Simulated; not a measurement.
Records of electronic-structure calculations.

```json
{"subject": "Arsenene bilayer (AA') in a perpendicular field", "lattice_ang": [[3.5694, 0.0, 0.0], [-1.7847, 3.0912, 0.0], [0.0, 0.0, 24.6402]], "atoms": [["As", 0.6667, 0.3333, 0.3653], ["As", 0.3333, 0.6667, 0.422], ["As", 0.3333, 0.6667, 0.578], ["As", 0.6667, 0.3333, 0.6347]], "method": "plane-wave DFT, PBE-D3(BJ), built-in PAW (set soft_1); PAW set soft_1 (and 3 further levels or steps)", "program": "unnamed code", "settings_of_one_run": "cutoff 420 eV, 18×18×1 k-mesh, smearing width 0.02585 eV, 2 layers, stack arsenene bilayer (AA'), PAW set soft 1", "cost": "9 runs, 4.5 min in all on 4 threads of Arm Neoverse V1, shared host (the runs of this entry)", "notes": "The program’s warnings: xc potential rough in thin density. Semilocal functionals give gaps that are too small, and excitons are not included. Spin-orbit coupling is left out.", "results": {"gap_without_field": "1.27 eV", "ionisation_energy_upper_face": "5.26 eV", "electron_affinity_upper_face": "3.99 eV", "equivalent_conductor_thickness_atoms_held": "8.18 Å"}}
```

[Logs are printed without paths, hosts, clocks, repeated set-up lines and the standing remarks that a program may print on its own settings, such as how far it seeks lower states.]

[Hosts, paths, dates, database ids (printed as entryN), source tags and the programs' standing remarks are cut or masked in the printed files.]

[Maps of the electrostatic potential energy from the program leave out the sawtooth potential of an applied field or a dipole correction, so their vacuum need not be flat; planar profiles and work functions include it.]
